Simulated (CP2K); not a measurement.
# NEXAFS of cyclopropane from linear-response TDDFT

Where do the core excitations of cyclopropane lie (C K edge), and which settings decide that?

Method: linear-response TDDFT with core-valence separation, all-electron GAPW, in CP2K 2026.2.

**1. Starting point**

Bond lengths: C1–C2 1.502 Å, C1–C3 1.502 Å, C2–C3 1.502 Å, C1–H4 1.084 Å, C1–H5 1.084 Å, C2–H6 1.084 Å, C2–H7 1.084 Å, C3–H8 1.084 Å, C3–H9 1.084 Å. Angles: C1–C2–C3 60.0°, C1–C2–H6 118.0°, C1–C2–H7 118.0°, C3–C2–H6 118.0°, C3–C2–H7 118.0°, H6–C2–H7 114.4°, C2–C1–C3 60.0°, C2–C1–H4 118.0°, C2–C1–H5 118.0°, C3–C1–H4 118.0°, C3–C1–H5 118.0°, H4–C1–H5 114.4°, C1–C3–C2 60.0°, C1–C3–H8 118.0°.

**2. Geometry**

The start structure is a rough guess, built from the bonding pattern.

run.inp reads:

```
&GLOBAL
  PROJECT mol
  RUN_TYPE GEO_OPT
  PRINT_LEVEL LOW
  PREFERRED_DIAG_LIBRARY SCALAPACK
&END GLOBAL
&MOTION
  &GEO_OPT
    OPTIMIZER BFGS
    MAX_ITER 60
    MAX_FORCE 6.0E-4
    MAX_DR 6.0E-3
    RMS_DR 3.0E-3
  &END GEO_OPT
&END MOTION
&FORCE_EVAL
  &DFT
    BASIS_SET_FILE_NAME BASIS_MOLOPT_UZH
    POTENTIAL_FILE_NAME POTENTIAL_UZH
    CHARGE 0
    &MGRID
      CUTOFF 320
      REL_CUTOFF 40
    &END MGRID
    &SCF
      EPS_SCF 1.0E-6
      MAX_SCF 60
    &END SCF
    &XC
      &XC_FUNCTIONAL PBE
      &END XC_FUNCTIONAL
    &END XC
  &END DFT
  &SUBSYS
    &CELL
      ABC 10 10 10
      PERIODIC XYZ
    &END CELL
    &TOPOLOGY
      &CENTER_COORDINATES
      &END CENTER_COORDINATES
    &END TOPOLOGY
    &COORD
      C     0.851100    0.156100    0.059900
      C    -0.282100   -0.796800   -0.194400
      C    -0.568900    0.640700    0.134500
      H     1.403300    0.054100    0.987000
      H     1.451900    0.469500   -0.786000
      H    -0.449000   -1.128800   -1.212600
      H    -0.497600   -1.544200    0.560400
      H    -0.978600    0.867000    1.112200
      H    -0.930000    1.282400   -0.660800
    &END COORD
    &KIND C
      BASIS_SET TZV2P-MOLOPT-PBE-GTH-q4
      POTENTIAL GTH-PBE-q4
    &END KIND
    &KIND H
      BASIS_SET TZV2P-MOLOPT-PBE-GTH-q1
      POTENTIAL GTH-PBE-q1
    &END KIND
  &END SUBSYS
&END FORCE_EVAL
```

On the command line:

```console
> OMP_NUM_THREADS=2 cp2k.psmp -i run.inp -o run.out
```

Numbers of over 12 decimals in the logs are rounded to 6 here.

What it wrote:

```text
 [... set-up and first SCF ...]
    12 DIIS/Diag.  0.89E-07    0.4     0.00000013       -20.6017622871 -1.49E-11
  *** SCF run converged in    12 steps ***
  Electronic density on regular grids:        -17.9999999998        0.0000000002
  Core density on regular grids:               17.9999999986       -0.0000000014
  Total charge density on r-space grids:       -0.0000000013
  Total charge density g-space grids:          -0.0000000013
  Overlap energy of the core charge distribution:               2.3254e-06
[...]
Total charge density on r-space grids:       -0.0000000013
  Total charge density g-space grids:          -0.0000000013
  Overlap energy of the core charge distribution:               2.01727e-06
  Self energy of the core charge distribution:                -48.432969
  Core Hamiltonian energy:                                     15.563298
  Hartree energy:                                              19.662188
  Exchange-correlation energy:                                 -7.394519
  Total energy:                                               -20.602000
 ENERGY| Total FORCE_EVAL ( QS ) energy [hartree]            -20.602000
```

It took 19 s on 2 threads of Arm Neoverse V2, shared host; peak memory 0.59 GiB.

The optimisation converged. Bond lengths (Å): C1–C2 1.512, C1–C3 1.513, C2–C3 1.511, C–H 1.089.

**3. C K edge, PBEh(45%), aug-cc-pVDZ**

One atom of each bonding pattern is excited: C1 (bonded to 2 C and 2 H), counted 3 times.

run.inp reads:

```
&GLOBAL
  PROJECT mol
  RUN_TYPE ENERGY
  PRINT_LEVEL LOW
  PREFERRED_DIAG_LIBRARY SCALAPACK
&END GLOBAL
&FORCE_EVAL
  &DFT
    BASIS_SET_FILE_NAME EMSL_BASIS_SETS
    POTENTIAL_FILE_NAME POTENTIAL
    AUTO_BASIS RI_XAS MEDIUM
    CHARGE 0
    &MGRID
      CUTOFF 300
      REL_CUTOFF 50
      NGRIDS 5
    &END MGRID
    &QS
      METHOD GAPW
    &END QS
    &POISSON
      PERIODIC NONE
      PSOLVER WAVELET
    &END POISSON
    &SCF
      SCF_GUESS ATOMIC
      EPS_SCF 1.0E-07
      MAX_SCF 60
    &END SCF
    &XC
      &XC_FUNCTIONAL
        &HYB_GGA_XC_PBEH
          _BETA 0.45
        &END HYB_GGA_XC_PBEH
      &END XC_FUNCTIONAL
      &HF
        FRACTION 0.45
        &MEMORY
          MAX_MEMORY 3000
        &END MEMORY
      &END HF
    &END XC
    &XAS_TDP
      &DONOR_STATES
        DEFINE_EXCITED BY_INDEX
        ATOM_LIST 1
        STATE_TYPES 1s
        N_SEARCH 3
        LOCALIZE
      &END DONOR_STATES
      TAMM_DANCOFF T
      N_EXCITED 30
      GRID C 150 200
      &KERNEL
        RI_REGION 3
        &XC_FUNCTIONAL
          &HYB_GGA_XC_PBEH
            _BETA 0.45
          &END HYB_GGA_XC_PBEH
        &END XC_FUNCTIONAL
        &EXACT_EXCHANGE
          FRACTION 0.45
        &END EXACT_EXCHANGE
      &END KERNEL
    &END XAS_TDP
    &LOCALIZE
    &END LOCALIZE
  &END DFT
  &SUBSYS
    &CELL
      ABC 11 11 11
      PERIODIC NONE
    &END CELL
    &TOPOLOGY
      &CENTER_COORDINATES
      &END CENTER_COORDINATES
    &END TOPOLOGY
    &COORD
      C     0.856901    0.156113    0.059455
      C    -0.285047   -0.801412   -0.195990
      C    -0.572651    0.644792    0.135842
      H     1.411242    0.054125    0.991491
      H     1.460643    0.472228   -0.789999
      H    -0.452114   -1.135262   -1.218999
      H    -0.500066   -1.552700    0.562700
      H    -0.983709    0.871947    1.118480
      H    -0.935199    1.290171   -0.662981
    &END COORD
    &KIND C
      BASIS_SET aug-cc-pVDZ
      POTENTIAL ALL
    &END KIND
    &KIND H
      BASIS_SET aug-cc-pVDZ
      POTENTIAL ALL
    &END KIND
  &END SUBSYS
&END FORCE_EVAL
```

What it wrote:

```text
[banner, memory and clock lines left out]
 [... set-up lines ...]
 [... banner ...]
 TOTAL NUMBERS AND MAXIMUM NUMBERS
  Total number of            - Atomic kinds:                                   2
                             - Atoms:                                          9
                             - Shell sets:                                    54
                             - Shells:                                        57
                             - Primitive Cartesian functions:                 93
                             - Cartesian basis functions:                    129
                             - Spherical basis functions:                    123
  Maximum angular momentum of the orbital basis functions:                     2
 SCF PARAMETERS         Density guess:                                    ATOMIC
                        max_scf:                                              60
                        max_scf_history:                                       0
                        max_diis:                                              4
                        eps_scf:                                        1.00E-07
                        eps_scf_history:                                0.00E+00
                        eps_diis:                                       1.00E-01
                        eps_eigval:                                     1.00E-05
                        level_shift [a.u.]:                             0.000000
                        Mixing method:                           DIRECT_P_MIXING
                        No outer SCF
 Extrapolation method: initial_guess
 Number of electrons:                                                         24
 Number of occupied orbitals:                                                 12
 Number of molecular orbitals:                                                12
 Number of orbital functions:                                                123
 Number of independent orbital functions:                                    123
 SCF WAVEFUNCTION OPTIMIZATION
  Step     Update method      Time    Convergence         Total energy    Change
     1 P_Mix/Diag. 0.40E+00    3.7     0.38150272      -118.6259919865 -1.19E+02
     2 P_Mix/Diag. 0.40E+00    1.1     0.21127353      -118.1535577531  4.72E-01
     3 P_Mix/Diag. 0.40E+00    1.1     0.12361149      -117.9533317807  2.00E-01
     4 P_Mix/Diag. 0.40E+00    1.1     0.08041041      -117.8654524454  8.79E-02
     5 DIIS/Diag.  0.60E-02    1.1     0.06141785      -117.8246538150  4.08E-02
     6 DIIS/Diag.  0.88E-03    1.1     0.00452854      -117.7808887364  4.38E-02
     7 DIIS/Diag.  0.20E-02    1.1     0.00307686      -117.7808827482  5.99E-06
     8 DIIS/Diag.  0.20E-03    1.1     0.00010865      -117.7808906465 -7.90E-06
     9 DIIS/Diag.  0.47E-04    1.1     0.00004685      -117.7808906932 -4.67E-08
    10 DIIS/Diag.  0.23E-05    1.2     0.00000182      -117.7808906977 -4.43E-09
    11 DIIS/Diag.  0.24E-06    1.1     0.00000045      -117.7808906977 -7.33E-12
    12 DIIS/Diag.  0.71E-07    1.1     0.00000011      -117.7808906977 -1.85E-13
    13 DIIS/Diag.  0.13E-07    1.1     5.3776E-09      -117.7808906977  2.27E-13
  *** SCF run converged in    13 steps ***
  Electronic density on regular grids:        -18.3635320332        5.6364679668
  Core density on regular grids:               24.0000000000       -0.0000000000
  Hard and soft densities (Lebedev):         -138.2134070274     -132.5769388638
  Total Rho_soft + Rho1_hard - Rho1_soft      -24.0000001969
  Total charge density (r-space):              -0.0000001969
  Total Rho_soft + Rho0_soft (g-space):        -0.0000002385
  Overlap energy of the core charge distribution:               5.65289e-06
  Self energy of the core charge distribution:                -95.801084
  Core Hamiltonian energy:                                    -19.004722
  Hartree energy:                                              39.044946
  Exchange-correlation energy:                                 -4.503822
  Hartree-Fock Exchange energy:                                -7.952408
  GAPW| Exc from hard and soft atomic rho1:                    -5.931876
  GAPW| local Eh = 1 center integrals:                        -23.631931
  Total energy:                                              -117.780891
  !===========================================================================!
  !                              XAS TDP                                      !
  !    Starting TDDFPT driven X-rays absorption spectroscopy calculations     !
  !===========================================================================!
  # Create and initialize the XAS_TDP environment
 LOCALIZE| The spread relative to a set of orbitals is computed
 LOCALIZE| Orbitals to be localized: Those with index between          1 and        3
 LOCALIZE| Spread defined by the Berry phase operator
 LOCALIZE| Optimal unitary transformation generated by Jacobi algorithm
  XAS_TDP| Reference calculation: Restricted Closed-Shell Kohn-Sham
  XAS_TDP| Tamm-Dancoff Approximation (TDA): On
  XAS_TDP| Transition Dipole Representation: VELOCITY
  XAS_TDP| EPS_PGF_XAS: 1.0E-05 (= EPS_PGF_ORB)
  XAS_TDP| EPS_FILTER: 1.0E-10
  XAS_TDP| Radial Grid(s) Info: Kind,  na,  nr
                                   C, 150, 200
  XAS_TDP| RI Region's Radius:  3.00 Ang
  XAS_TDP| XC Kernel Functional(s) used for the kernel:
 [... set-up lines ...]
  XAS_TDP| Exact Exchange Kernel: Yes
  EXACT_EXCHANGE| Scale: 0.450
  EXACT_EXCHANGE| Potential : Coulomb
  EXACT_EXCHANGE| EPS_SCREENING: 1.0E-08
  XAS_TDP| Overlap matrix occupation:  1.00
  # Localizing core orbitals for better identification
    Spread Functional     sum_in -w_i ln(|z_in|^2)    sum_in w_i(1-|z_in|^2)
                          sum_in w_i(1-|z_in|^2)/n
    Initial Spread (Berry) :                 7.1862608937        6.7505825381
                                             2.2501941794
    Localization by iterative Jacobi rotation
    Localization  for spin   1 converged in      3 iterations
    Spread Functional     sum_in -w_i ln(|z_in|^2)    sum_in w_i(1-|z_in|^2)
                          sum_in w_i(1-|z_in|^2)/n
    Total Spread (Berry) :                   0.2952501870        0.2948081580
                                             0.0982693860
  # Diagonalize localized MOs wrt the KS matrix in the subspace of each excited
    atom for better donor state identification.
  # Assign the relevant subset of the    3  lowest energy MOs to excited atoms
                    Associated    Associated        Distance to   MO spread (Ang^2)
  Spin  MO index    atom index     atom kind    MO center (Ang)   -w_i ln(|z_ij|^2)
     1         3             1             C          7.736E-05           2.756E-02
  # Integrating the xc kernel on the atomic grids ...
      Excited atom, natoms in RI_REGION:
                 1                    9
  # Computing the RI 3-center Coulomb integrals ...
  # Computing the RI 3-center Exchange integrals for batch    1(/   1) of 1 atoms of kind: C
  # Start of calculations for donor state of type 1s for atom   1 of kind C
    The following localized MO(s) have been associated with the donor state(s)
    based on the overlap with the components of a minimal STO basis:
                                             Spin   MO index     overlap(sum)
                                                1          3          0.99168
    The next best overlap for spin 1 is 0.00000 for MO with index    1
    Mulliken population analysis retricted to the associated MO(s) yields:
                                                  Spin  MO index     charge
                                                     1         3      0.991
    Calculations done:
    First singlet XAS excitation energy (eV):                283.952632
  !===========================================================================!
  !     End of TDDFPT driven X-rays absorption spectroscopy calculations      !
  !===========================================================================!
 ENERGY| Total FORCE_EVAL ( QS ) energy [hartree]           -117.780891
```

It took 22 s on 2 threads; peak memory 1.2 GiB.

123 basis functions. The leading line of an atom is its first one with 35 % of the strongest within 2.5 eV of its lowest line over the strength cut. The first lines with a strength over 0.0015, states within 0.01 eV together:

| atom | energy (eV) | states | strength, one atom |
| --- | --- | --- | --- |
| C1 (bonded to 2 C and 2 H), 3 alike | 283.95 | 1 | 0.0054 |
|  | 284.25 | 1 | 0.0156 |
|  | 284.79 | 2 | 0.0037 |
|  | 285.28 | 1 | 0.0386 |
|  | 285.88 | 1 | 0.0046 |
|  | 286.38 | 1 | 0.0087 |
|  | 286.68 | 1 | 0.0098 |

On this uncorrected scale the thresholds (GW2X ionisation energy less its shift, from the run below) lie at C1 285.8 eV; lines above them are discretised continuum.

Broadened with Gaussians of full width 0.5 eV, alike atoms added (oscillator strength per eV; rows of zeros left out):

| E (eV) | sum |
| --- | --- |
| 283.50 | 0.003 |
| 283.75 | 0.025 |
| 284.00 | 0.074 |
| 284.25 | 0.100 |
| 284.50 | 0.053 |
| 284.75 | 0.036 |
| 285.00 | 0.105 |
| 285.25 | 0.218 |
| 285.50 | 0.132 |
| 285.75 | 0.042 |
| 286.00 | 0.036 |
| 286.25 | 0.061 |
| 286.50 | 0.087 |
| 286.75 | 0.068 |
| 287.00 | 0.036 |
| 287.25 | 0.034 |
| 287.50 | 0.046 |
| 287.75 | 0.027 |
| 288.00 | 0.025 |
| 288.25 | 0.054 |
| 288.50 | 0.061 |
| 288.75 | 0.064 |
| 289.00 | 0.078 |
| 289.25 | 0.050 |
| 289.50 | 0.081 |
| 289.75 | 0.112 |
| 290.00 | 0.065 |
| 290.25 | 0.016 |
| 290.50 | 0.003 |
| 290.75 | 0.009 |
| 291.00 | 0.018 |
| 291.25 | 0.009 |
| 291.50 | 0.001 |
| 292.00 | 0.002 |
| 292.25 | 0.015 |
| 292.50 | 0.046 |
| 292.75 | 0.064 |
| 293.00 | 0.099 |
| 293.25 | 0.154 |

**4. GW2X correction, C K edge**

Changed: GW2X switched on. The orbitals of the earlier run with this functional and basis are copied in, so most of the SCF is skipped.

run.inp: that of step 3 with these lines changed.

```diff
@@ -25,3 +25,3 @@
     &SCF
-      SCF_GUESS ATOMIC
+      SCF_GUESS RESTART
       EPS_SCF 1.0E-07
@@ -64,2 +64,4 @@
       &END KERNEL
+      &GW2X
+      &END GW2X
     &END XAS_TDP
```

What it wrote:

```text
 [... SCF ...]
 Total energy:                                              -117.780891
 [...]
  # Start of calculations for donor state of type 1s for atom   1 of kind C
    The following localized MO(s) have been associated with the donor state(s)
    based on the overlap with the components of a minimal STO basis:
                                             Spin   MO index     overlap(sum)
                                                1          3          0.99168
    The next best overlap for spin 1 is 0.00000 for MO with index    1
    Mulliken population analysis retricted to the associated MO(s) yields:
                                                  Spin  MO index     charge
                                                     1         3      0.991
    - GW2X correction for donor MO with spin  1 and MO index    3:
                             iteration                convergence (eV)
                                     1                       11.524847
                                     2                        1.532777
                                     3                        0.012606
                                     4                        0.000001
      Final GW2X shift for this donor MO (eV):   6.016581
    Calculations done:
    First singlet XAS excitation energy (eV):                289.969213
    Ionization potentials for XPS (GW2X):                    291.817690
  !===========================================================================!
  !     End of TDDFPT driven X-rays absorption spectroscopy calculations      !
  !===========================================================================!
 ENERGY| Total FORCE_EVAL ( QS ) energy [hartree]           -117.064803
```

Wall time 9.4 s (2 threads); peak memory 1.2 GiB; 16 s of CPU time.

The closing ENERGY line (-117.065 Ha) differs from the SCF total energy (-117.781 Ha); it is printed after the GW2X step and isn't used here.

Against PBEh(45%) in aug-cc-pVDZ, the leading line moves by +6.01 eV, to 290.26 eV.

| atom | GW2X shift (eV) | core ionisation energy (eV) | leading line (eV) | term value (eV) |
| --- | --- | --- | --- | --- |
| C1 | 6.02 | 291.82 | 290.26 | 1.56 |

**5. Another functional, C K edge**

Changed: functional from PBEh(45%) to PBE.

run.inp: that of step 3 with these lines changed.

```diff
@@ -31,12 +31,5 @@
       &XC_FUNCTIONAL
-        &HYB_GGA_XC_PBEH
-          _BETA 0.45
-        &END HYB_GGA_XC_PBEH
+        &PBE
+        &END PBE
       &END XC_FUNCTIONAL
-      &HF
-        FRACTION 0.45
-        &MEMORY
-          MAX_MEMORY 3000
-        &END MEMORY
-      &END HF
     &END XC
@@ -56,9 +49,5 @@
         &XC_FUNCTIONAL
-          &HYB_GGA_XC_PBEH
-            _BETA 0.45
-          &END HYB_GGA_XC_PBEH
+          &PBE
+          &END PBE
         &END XC_FUNCTIONAL
-        &EXACT_EXCHANGE
-          FRACTION 0.45
-        &END EXACT_EXCHANGE
       &END KERNEL
```

What it wrote:

```text
 [... SCF ...]
 Total energy:                                              -117.736354
 [...]
  # Start of calculations for donor state of type 1s for atom   1 of kind C
    The following localized MO(s) have been associated with the donor state(s)
    based on the overlap with the components of a minimal STO basis:
                                             Spin   MO index     overlap(sum)
                                                1          3          0.98832
    The next best overlap for spin 1 is 0.00000 for MO with index    1
    Mulliken population analysis retricted to the associated MO(s) yields:
                                                  Spin  MO index     charge
                                                     1         3      0.988
    Calculations done:
    First singlet XAS excitation energy (eV):                269.020551
  !===========================================================================!
  !     End of TDDFPT driven X-rays absorption spectroscopy calculations      !
  !===========================================================================!
 ENERGY| Total FORCE_EVAL ( QS ) energy [hartree]           -117.736354
```

It took 15 s on 2 threads; peak memory 0.92 GiB.

For C1 the rule picks another line of the list in the two runs, so no shift is given.

[end of part 1 of 2]

[Banner, clock and machine lines of the logs are left out without a mark of their own.]

[Logs are printed without paths, hosts, clocks, repeated set-up lines and the standing remarks that a program may print on its own settings, such as how far it seeks lower states.]

[Hosts, paths, dates, database ids (printed as entryN), source tags and the programs' standing remarks are cut or masked in the printed files.]
